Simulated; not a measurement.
**Simulated STM of Y2CF2 MXene, 2 layers, AB**

Wanted: filled- and empty-state images of Y2CF2 MXene, 2 layers, AB.

Method: plane-wave DFT, r2SCAN-D4, built-in PAW, in the first sound run; inputs show where later runs differ.

## Step 1: Starting point

The cell holds 10 atoms: 4 F, 4 Y and 2 C. Cell: a = 3.478 Å, b = 3.478 Å, c = 56.010 Å, α = 90.0°, β = 90.0°, γ = 120.0°. Vacuum lies along c.

As a file:

```cif
data_structure
_symmetry_space_group_name_H-M 'P 1'
_symmetry_Int_Tables_number 1
_cell_length_a 3.4778
_cell_length_b 3.4778
_cell_length_c 56.0097
_cell_angle_alpha 90.000
_cell_angle_beta 90.000
_cell_angle_gamma 120.000
_cell_volume 586.67
loop_
_atom_site_label
_atom_site_type_symbol
_atom_site_fract_x
_atom_site_fract_y
_atom_site_fract_z
_atom_site_occupancy
F1 F 0.33333 0.66667 0.38833 1
Y2 Y 0.66667 0.33333 0.40761 1
C3 C 0.00000 0.00000 0.43211 1
Y4 Y 0.33333 0.66667 0.45661 1
F5 F 0.66667 0.33333 0.47590 1
F6 F 0.66667 0.33333 0.52410 1
Y7 Y 0.00000 0.00000 0.54339 1
C8 C 0.33333 0.66667 0.56789 1
Y9 Y 0.66667 0.33333 0.59239 1
F10 F 0.00000 0.00000 0.61167 1
```

## Step 2: Relaxation

The starting cell is a guess, so the in-plane lattice and the atoms are relaxed first, with the slab cut off from its images along the normal.

input.yaml

```yaml
crystal:
  lattice:
    - [3.47776, 0.0, 0.0]
    - [-1.73888, 3.0118285083, 0.0]
    - [0.0, 0.0, 56.0096574198]
  atoms:
    - { symbol: F, position: [0.3333333333, 0.6666666667, 0.3883258888] }
    - { symbol: "Y", position: [0.6666666667, 0.3333333333, 0.4076115435] }
    - { symbol: C, position: [0.0, 0.0, 0.4321114513] }
    - { symbol: "Y", position: [0.3333333333, 0.6666666667, 0.4566113591] }
    - { symbol: F, position: [0.6666666667, 0.3333333333, 0.4758970138] }
    - { symbol: F, position: [0.6666666667, 0.3333333333, 0.5241029862] }
    - { symbol: "Y", position: [0.0, 0.0, 0.5433886409] }
    - { symbol: C, position: [0.3333333333, 0.6666666667, 0.5678885487] }
    - { symbol: "Y", position: [0.6666666667, 0.3333333333, 0.5923884565] }
    - { symbol: F, position: [0.0, 0.0, 0.6116741112] }
  periodic: [true, true, false]
kpoints:
  mp_grid: { grid: [9, 9, 1] }
hamiltonian:
  xc: r2scan
  dispersion: d4
scf:
  occupations: { method: fermi_dirac, width: 0.05 }
  convergence: { dr2_threshold: 1.0e-09 }
relax:
  f_tol: 0.015
  max_steps: 90
  cell: {}
output:
  write_potential: true
  write_density: true
  volumetric_format: npy
```

Command:

```sh
$ dft run input.yaml --threads 4 --pin off --max-ram 6144MiB --backend cpu --events-out ev --progress --plain --runs-dir out
```

Numbers of over 12 decimals in the logs are rounded to 6 here.

The program printed:

```text
Warning: relax.cell: scf.convergence.dr2_threshold = 1e-9 eV is looser than the 1.97361405407e-10 eV advised for a relaxation that steers and ends on the stress (1e-10 eV for each atom of the cell: 10, times the square of relax.cell.stress_2d_tol = 0.05 N/m over 22.5 Å (the atoms' height at the walk's start and 5 Å past either face), 2.221e-2 GPa, over a crystal's default 0.05). What an SCF threshold leaves in a stress goes as its square root, and in the free energy as the threshold itself, and one threshold admits the most on a small cell: [figures from the program's tests cut] Set scf.convergence.dr2_threshold to 1.97361405407e-10 eV or tighter. [rest of the remark cut]
Engine: dft, aarch64-unknown-linux-gnu
Pseudopotentials: kind: paw
Pseudopotential: F, paw, valence charge 7, recommended cutoff 500 eV (meta_gga), F.paw
Pseudopotential: Y, paw, valence charge 11, recommended cutoff 500 eV (meta_gga), Y.paw
Pseudopotential: C, paw, valence charge 4, recommended cutoff 500 eV (meta_gga), C.paw
Functional definition: r2SCAN
  parameter k0 = 0.174
  parameter k1 = 0.065
  parameter a1 = 4.9479
  exchange = r2scan_x(k0 = k0, k1 = k1, a1 = a1)
  correlation = r2scan_c
Crystal: 10 atoms, lattice volume = 586.668 Å³
Basis set: ecut = 500 eV, 14965 PW (Γ), exchange–correlation on 108×108×1728 points (64 copies of the dense FFT grid, shifted against one another)
Bands: 50, of which v1, the nominal top of the filled ones, is band 40 counted from 1 (39 counted from 0)
Symmetry: 12 space group operations
Space group: P-3m1 (ITA 164), of the structure as read, at distance tolerance 8.4e-5 Å
k-points: 12 of 81
Non-local potential: F, projectors of the file, l = 0: 2, l = 1: 2, l = 2: 1
Non-local potential: Y, projectors of the file, l = 0: 3, l = 1: 2, l = 2: 2, l = 3: 1
Non-local potential: C, projectors of the file, l = 0: 2, l = 1: 2, l = 2: 1
PAW form: soft (Blöchl's): semilocal exchange-correlation on the pseudo side does not see the compensation charge
PAW frozen core: F, regenerated for the run's functional (the file was generated under x = pbe(κ = 0.804, μ = 0.219515), c = pbe(β = 0.066725))
PAW frozen core: Y, regenerated for the run's functional (the file was generated under x = pbe(κ = 0.804, μ = 0.219515), c = pbe(β = 0.066725))
PAW frozen core: C, regenerated for the run's functional (the file was generated under x = pbe(κ = 0.804, μ = 0.219515), c = pbe(β = 0.066725))
PAW one-centre angular grid: F, 302 points (default); XC on 160 Gauss nodes
PAW one-centre angular grid: Y, 590 points (default); XC on 160 Gauss nodes
PAW one-centre angular grid: C, 302 points (default); XC on 239 of its mesh's 2573 points in the sphere
Initial density: superposition of atomic densities (neutral atoms: chi_scale 0, normalization atom), corrected by the library's trained network
Initial wavefunctions: pseudopotential atomic-orbital guess
Functional: x = r2scan, c = r2scan; τ floored in thin density (d = 2e-4 eV/Å³)
SCF iter   1: F=—  HF=-19195.793926 eV  |F-HF|=—  |Δ(HF+E_count)|=         —  Δρ=4.92e-3  dr2=1.41e-1  dr2_τ=4.13e-1  ethr=1.77e-3  ⟨swp⟩=19.8  Hψ=4359  notcnv=0  defer=7
preconditioner: auto → Resta (q_TF=auto, 1.957 Å⁻¹)  ε∞=1.6  [insulator: Δε(μ)=1.331 eV  Ē_g=15.735 eV  σ=0.050 eV  W_gap=1.00  n_scr=34 (ndim 8)  ℏωp=12.3 eV  f_vac=0.733  D(μ)=0.00/eV (n_scr^D=0)  ε∞_Penn≈1.6  vacuum switching on, ρ_ref=1.8e-2 e/Å³]
SCF iter   2: F=—  HF=-19196.079284 eV  |F-HF|=—  |Δ(HF+E_count)|=   2.85e-1  Δρ=2.63e-3  dr2=3.62e-2  dr2_τ=3.71e-3  ethr=1.76e-4  ⟨swp⟩=5.0  Hψ=1552  notcnv=0  defer=36
SCF iter   3: F=—  HF=-19196.083498 eV  |F-HF|=—  |Δ(HF+E_count)|=   4.21e-3  Δρ=1.38e-3  dr2=4.49e-2  dr2_τ=7.72e-4  ethr=4.53e-5  ⟨swp⟩=4.0  Hψ=1243  notcnv=0  defer=38
SCF iter   4: F=—  HF=-19196.079889 eV  |F-HF|=—  |Δ(HF+E_count)|=   3.61e-3  Δρ=7.32e-4  dr2=5.24e-3  dr2_τ=2.28e-4  ethr=4.53e-5  ⟨swp⟩=3.4  Hψ=925  notcnv=0  defer=36
SCF iter   5: F=—  HF=-19196.080048 eV  |F-HF|=—  |Δ(HF+E_count)|=   1.59e-4  Δρ=1.83e-4  dr2=1.98e-4  dr2_τ=1.33e-5  ethr=6.54e-6  ⟨swp⟩=2.7  Hψ=917  notcnv=0  defer=36
SCF iter   6: F=—  HF=-19196.080081 eV  |F-HF|=—  |Δ(HF+E_count)|=   3.29e-5  Δρ=5.80e-5  dr2=2.25e-5  dr2_τ=2.64e-6  ethr=2.48e-7  ⟨swp⟩=3.2  Hψ=1197  notcnv=0  defer=36
SCF iter   7: F=—  HF=-19196.080077 eV  |F-HF|=—  |Δ(HF+E_count)|=   4.45e-6  Δρ=3.01e-5  dr2=3.89e-6  dr2_τ=3.55e-7  ethr=2.81e-8  ⟨swp⟩=2.9  Hψ=1117  notcnv=0  defer=36
SCF iter   8: F=—  HF=-19196.080415 eV  |F-HF|=—  |Δ(HF+E_count)|=   3.39e-4  Δρ=1.10e-5  dr2=4.77e-7  dr2_τ=6.91e-8  ethr=4.86e-9  ⟨swp⟩=2.8  Hψ=1136  notcnv=0  defer=36
SCF iter   9: F=—  HF=-19196.080416 eV  |F-HF|=—  |Δ(HF+E_count)|=   5.00e-7  Δρ=2.83e-6  dr2=3.22e-8  dr2_τ=4.17e-9  ethr=5.96e-10  ⟨swp⟩=3.2  Hψ=1229  notcnv=0  defer=36
SCF iter  10: F=—  HF=-19196.080416 eV  |F-HF|=—  |Δ(HF+E_count)|=   4.42e-8  Δρ=1.02e-6  dr2=3.49e-9  dr2_τ=5.09e-10  ethr=4.03e-11  ⟨swp⟩=3.0  Hψ=1216  notcnv=0  defer=36
SCF iter  11: F=-19196.080416 eV  HF=-19196.080416 eV  |F-HF|=2.16e-9  |Δ(HF+E_count)|=   3.72e-9  Δρ=2.42e-7  dr2=3.15e-10  dr2_τ=4.30e-11  ethr=1.25e-12  ⟨swp⟩=11.3  Hψ=4581  notcnv=0
SCF 1 converged in 11 iterations: F = -19196.080416 eV  dr2 = 3.15e-10
  greatest PAW one-centre occupation: 0.996 electrons in one spin orbital (limit 2), on the Y atom at site 6 (counted from 0), in its partial waves of l = 0
relax step   1: F+E_penalty+E_count = -19196.08041603 eV  Δ(F+E_penalty+E_count) = +0.000e0 eV  max|allowed force component| = 8.822e-1 eV/Å  Δτ_max = 0.0000 Å  P = +14.718 N/m  Ω = 586.668 Å³  fix = [c, alpha, beta]  reactions: c +0.000 N/m  (11 SCF iters, accepted)
Crystal: 10 atoms, lattice volume = 625.486 Å³
Basis set: ecut = 500 eV, 16093 PW (Γ), exchange–correlation on 108×108×1728 points (64 copies of the dense FFT grid, shifted against one another)
Initial density: handed on by an earlier stage of this run
Initial wavefunctions: those handed on with the density
iter 1 solved again at ethr=1.95e-3 eV; its pass at ethr=3.10e-3 eV (dr2=1.56e0 eV) is discarded
SCF iter   1: F=—  HF=-19195.301116 eV  |F-HF|=—  |Δ(HF+E_count)|=         —  Δρ=1.00e-2  dr2=1.59e0  dr2_τ=9.64e0  ethr=1.95e-3  ⟨swp⟩=2.3  Hψ=3472  notcnv=0  defer=1
preconditioner: auto → Resta (q_TF=auto, 1.937 Å⁻¹)  ε∞=1.6  [insulator: Δε(μ)=1.323 eV  Ē_g=15.266 eV  σ=0.050 eV  W_gap=1.00  n_scr=34 (ndim 8)  ℏωp=11.9 eV  f_vac=0.739  D(μ)=0.00/eV (n_scr^D=0)  ε∞_Penn≈1.6  vacuum switching on, ρ_ref=1.7e-2 e/Å³]
[...]
Initial wavefunctions: pseudopotential atomic-orbital guess (no wavefunctions were taken with the density)
iter 1 solved again at ethr=1.23e-7 eV; its pass at ethr=3.10e-3 eV (dr2=9.83e-5 eV) is discarded
SCF iter   1: F=—  HF=-19196.445324 eV  |F-HF|=—  |Δ(HF+E_count)|=         —  Δρ=1.10e-4  dr2=5.25e-6  dr2_τ=2.31e-5  ethr=1.23e-7  ⟨swp⟩=7.1  Hψ=6539  notcnv=0
preconditioner: auto → Resta (q_TF=auto, 1.942 Å⁻¹)  ε∞=1.6  [insulator: Δε(μ)=1.446 eV  Ē_g=15.554 eV  σ=0.050 eV  W_gap=1.00  n_scr=34 (ndim 8)  ℏωp=12.0 eV  f_vac=0.732  D(μ)=0.00/eV (n_scr^D=0)  ε∞_Penn≈1.6  vacuum switching on, ρ_ref=1.8e-2 e/Å³]
SCF iter   2: F=—  HF=-19196.446719 eV  |F-HF|=—  |Δ(HF+E_count)|=   1.40e-3  Δρ=5.47e-5  dr2=1.72e-6  dr2_τ=1.67e-5  ethr=6.56e-9  ⟨swp⟩=3.8  Hψ=1471  notcnv=0
SCF iter   3: F=—  HF=-19196.447173 eV  |F-HF|=—  |Δ(HF+E_count)|=   4.54e-4  Δρ=1.90e-5  dr2=2.63e-6  dr2_τ=4.67e-7  ethr=2.14e-9  ⟨swp⟩=3.9  Hψ=1526  notcnv=0
SCF iter   4: F=—  HF=-19196.447215 eV  |F-HF|=—  |Δ(HF+E_count)|=   4.16e-5  Δρ=4.53e-6  dr2=4.38e-7  dr2_τ=2.21e-8  ethr=2.14e-9  ⟨swp⟩=2.9  Hψ=1056  notcnv=0  defer=1
SCF iter   5: F=—  HF=-19196.447218 eV  |F-HF|=—  |Δ(HF+E_count)|=   3.16e-6  Δρ=1.89e-6  dr2=1.89e-8  dr2_τ=3.81e-9  ethr=5.47e-10  ⟨swp⟩=2.8  Hψ=908  notcnv=0  defer=1
SCF iter   6: F=—  HF=-19196.447218 eV  |F-HF|=—  |Δ(HF+E_count)|=   1.35e-7  Δρ=8.73e-7  dr2=3.39e-9  dr2_τ=8.07e-10  ethr=2.36e-11  ⟨swp⟩=3.1  Hψ=1239  notcnv=0  defer=1
SCF iter   7: F=—  HF=-19196.447218 eV  |F-HF|=—  |Δ(HF+E_count)|=   1.27e-8  Δρ=3.77e-7  dr2=1.07e-9  dr2_τ=1.55e-10  ethr=1.25e-12  ⟨swp⟩=26.2  Hψ=5457  notcnv=0
iter 8 met the thresholds in force, and the SCF goes on: an eigenvalue changes by 10.09 meV, over its tolerance of 1.03 meV (output.eigenvalues, Limitations)
SCF iter   8: F=-19196.447218 eV  HF=-19196.447218 eV  |F-HF|=3.14e-9  |Δ(HF+E_count)|=   2.02e-9  Δρ=1.15e-7  dr2=3.78e-11  dr2_τ=1.04e-11  ethr=1.25e-12  ⟨swp⟩=14.2  Hψ=3809  notcnv=0
iter 9 met the thresholds in force, and the SCF goes on: an eigenvalue changes by 8.82 meV, over its tolerance of 1.01 meV (output.eigenvalues, Limitations)
SCF iter   9: F=-19196.447218 eV  HF=-19196.447218 eV  |F-HF|=2.99e-9  |Δ(HF+E_count)|=  5.64e-10  Δρ=3.51e-8  dr2=4.55e-12  dr2_τ=7.63e-13  ethr=1.00e-12  ⟨swp⟩=7.8  Hψ=3121  notcnv=0
Mixer restart at iter 9: flushing history
SCF iter  10: F=-19196.447218 eV  HF=-19196.447218 eV  |F-HF|=8.00e-11  |Δ(HF+E_count)|=   2.53e-9  Δρ=3.47e-8  dr2=7.25e-12  dr2_τ=3.74e-13  ethr=1.00e-12  ⟨swp⟩=13.1  Hψ=3836  notcnv=0
SCF 7 converged in 10 iterations: F = -19196.447218 eV  dr2 = 7.25e-12
relax step   7: F+E_penalty+E_count = -19196.44721797 eV  Δ(F+E_penalty+E_count) = -3.926e-3 eV  max|allowed force component| = 1.052e-2 eV/Å  Δτ_max = 0.0000 Å  P = -0.048 N/m  Ω = 614.506 Å³  fix = [c, alpha, beta]  reactions: c -0.000 N/m  stress off target by 4.84e-2 N/m on what of the cell is left free  SCF on the basis re-selected at this cell (its energy is not comparable with the rows above)  (10 SCF iters)
basis re-selected at this cell: Δ(F+E_penalty+E_count) = -3.926e-3 eV, ΔP = -0.043 N/m vs the last step (what re-selecting the basis moved, of the pressure what is left beyond the Pulay correction that the steps carried, after the strain that the cell walked since its last selection, with what the two solves' SCF thresholds leave and, on support functions, any second-order correction that the steps lacked; it is no m [...]
WARN: The output density's exchange-correlation potential varies sharply where the density is thin. Do not read a vacuum level from v_tot or v_xc, or from such a field of the output density. On a cell that repeats whose density bears no net charge and no dipole along the vacuum's axis use v_es (v_loc + v_h of the components); under efield.dipole_correction with no amplitude use v_es + v_field, which holds any externa [...]
SCF converged after 10 iterations
an eigenvalue changed by more than its tolerance at an iteration that met the thresholds in force, so the SCF went on 2 times, its first undamped step at iteration 9: the last check found none over its tolerance
Free energy (F): -19196.447218 eV
Harris-Foulkes:  -19196.447218 eV  (|F-HF|=8.00e-11)
Internal energy: -19196.447218 eV  (E = F + TS)
E sigma→0 (E₀):  -19196.447218 eV
Entropy (-TS):   -0.000000 eV (-0.000 meV/atom)
Fermi energy:    -3.454187 eV
--- Per-component energies (eV) ---
  E_band       = -1614.034487
  E_kinetic    = 2235.010208
  E_local      = -472164.729413  (includes V_loc(G=0)·N_el)
  E_nonlocal   = 540.718971
  E_hartree    = 234833.069485
  E_xc         = -1091.563473
  E_vxc        = -1494.610188  (∫ρ·V_xc dr)
  E_paw        = -12378.615006  (= ΣΔE_a)
  E_vpaw       = -486.868030  (= ΣTr[D̂ρ^β])
  E_aug_tail   = 0.004257  (compensation charges beyond the density's cutoff)
  E_vtau       = 90.300244  (kinetic-family band-sum trace: ∫τ·v_τ [+ j·A + Jᵃ·Aᵃ] dr)
  E_ewald      = 228830.970789
  E_disp       = -0.522108  (pairwise vdW)
  E_core_change = -0.790927  (= ΣΔE_core)
  E_smearing   = -0.000000  (= −TS)
  E_closure    = -0.000000  (closes the sum)
  Σ components = -19196.447218   (vs F -19196.447218, Δ=0.00e0)
--- Forces (eV/Å), atoms counted from 1 ---
  atom   1  F     -0.00000000     0.00000000    -0.00223874
  atom   2  Y     -0.00000000     0.00000000     0.00660137
  atom   3  C     -0.00000000    -0.00000000    -0.00159722
  atom   4  Y     -0.00000000    -0.00000000    -0.01052418
  atom   5  F      0.00000000    -0.00000000     0.00446897
  atom   6  F     -0.00000000     0.00000000    -0.00446897
  atom   7  Y      0.00000000     0.00000000     0.01052418
  atom   8  C      0.00000000     0.00000000     0.00159722
  atom   9  Y     -0.00000000    -0.00000000    -0.00660137
  atom  10  F      0.00000000    -0.00000000     0.00223874
  max |Σ_I F_I| component: 9.26e-18 eV/Å
--- 2D stress c σ (N/m, compression-positive) ---
       -0.048373       0.000000       0.000000
       -0.000000      -0.048373       0.000000
        0.000000       0.000000      -0.000000
  P = ½ c Tr σ = -0.0484 N/m
--- Band table (eV; the first three rows and the last of 12) ---
  k-point 0: bands = [... 36 lower, -4.1793, -4.1793, -4.1773, -4.1773, -1.4931, -0.9200, -0.9034, -0.6745, ... 6 higher]
  k-point 1: bands = [... 36 lower, -4.5366, -4.5156, -4.2246, -4.2227, -1.3914, -1.1262, -1.0389, -0.7224, ... 6 higher]
  k-point 2: bands = [... 36 lower, -5.0938, -5.0804, -4.3042, -4.3029, -1.8369, -1.8078, -0.9164, -0.4462, ... 6 higher]
  k-point 11: bands = [... 36 lower, -5.4101, -5.4075, -4.8335, -4.8335, -0.9119, -0.9119, 0.1289, 0.1289, ... 6 higher]
  the weakly bound empty levels are not read free of the cell's end (no_gap_told)
--- Relaxed structure (6 steps of the walk, 5 accepted, 1 SCFs on fresh bases) ---
  F+E_penalty+E_count = -19196.44721797 eV   max|allowed force component| = 1.052e-2 eV/Å   (the final SCF, on the basis selected at the relaxed cell)
  cell:  # Å, volume = 614.5059 Å³
    - [3.559314, 0.0, 0]
    - [-1.779657, 3.082456, 0]
    - [0, 0, 56.0096574198]
  atoms:
    - { symbol: F, position: [0.333333, 0.666667, 0.382188] }
    - { symbol: Y, position: [0.666667, 0.333333, 0.402824] }
    - { symbol: C, position: [4.263903522456163e-18, 7.787658358850802e-18, 0.427295] }
    - { symbol: Y, position: [0.333333, 0.666667, 0.451765] }
    - { symbol: F, position: [0.666667, 0.333333, 0.472331] }
    - { symbol: F, position: [0.666667, 0.333333, 0.527669] }
    - { symbol: Y, position: [7.588871782145052e-18, 1.4437594878228597e-17, 0.548235] }
    - { symbol: C, position: [0.333333, 0.666667, 0.572705] }
    - { symbol: Y, position: [0.666667, 0.333333, 0.597176] }
    - { symbol: F, position: [8.033409430255908e-18, 1.5326670174450336e-17, 0.617812] }
```

The job ended after 2 min (4 threads of Arm Neoverse V2, shared host; peak memory 2.6 GiB).

Relaxation path:

```
step  energy less that of the first step (eV)  largest force component (eV/Å)  volume (Å³)
   1                                   0.0000                          0.8822       586.67
   2                                  -0.3312                          0.0978       625.49
   3                                  -0.3320                          0.3884       610.86
   4                                  -0.3596                          0.1382       614.21
   5                                  -0.3626                          0.0331       614.25
   6                                  -0.3629                          0.0111       614.51
  7*                                  -0.3668                          0.0105       614.51
```

Relaxation steps marked * repeat the geometry before them on a plane-wave basis chosen anew for their cell, so energy and pressure can jump there. Relaxation step 3 was tried and not accepted.

The run keeps the 12 symmetry operations that it works with, so distortions that break them were not tested.

```
cell as run  before  after  change
      a (Å)   3.478  3.559  +2.3 %
      b (Å)   3.478  3.559  +2.3 %
```

The atoms that moved most (Å, along periodic axes as changes of fractional coordinates times the final cell, across vacuum about the mean position):

```
atom     dx     dy      dz  length
  F1  0.000  0.000  -0.344   0.344
 F10  0.000  0.000   0.344   0.344
  Y4  0.000  0.000  -0.271   0.271
  Y7  0.000  0.000   0.271   0.271
  C8  0.000  0.000   0.270   0.270
  C3  0.000  0.000  -0.270   0.270
  Y9  0.000  0.000   0.268   0.268
  Y2  0.000  0.000  -0.268   0.268
```

The relaxed structure:

```cif
data_structure
_symmetry_space_group_name_H-M 'P 1'
_symmetry_Int_Tables_number 1
_cell_length_a 3.5593
_cell_length_b 3.5593
_cell_length_c 56.0097
_cell_angle_alpha 90.000
_cell_angle_beta 90.000
_cell_angle_gamma 120.000
_cell_volume 614.51
loop_
_atom_site_label
_atom_site_type_symbol
_atom_site_fract_x
_atom_site_fract_y
_atom_site_fract_z
_atom_site_occupancy
F1 F 0.33333 0.66667 0.38219 1
Y2 Y 0.66667 0.33333 0.40282 1
C3 C 0.00000 0.00000 0.42730 1
Y4 Y 0.33333 0.66667 0.45176 1
F5 F 0.66667 0.33333 0.47233 1
F6 F 0.66667 0.33333 0.52767 1
Y7 Y 0.00000 0.00000 0.54824 1
C8 C 0.33333 0.66667 0.57270 1
Y9 Y 0.66667 0.33333 0.59718 1
F10 F 0.00000 0.00000 0.61781 1
```

The lattice constant a goes from 3.478 to 3.559 Å.

(Continued in part 2 of 3.)

[Logs are printed without paths, hosts, clocks, repeated set-up lines and the standing remarks that a program may print on its own settings, such as how far it seeks lower states.]

[Hosts, paths, dates, database ids (printed as entryN), source tags and the programs' standing remarks are cut or masked in the printed files.]
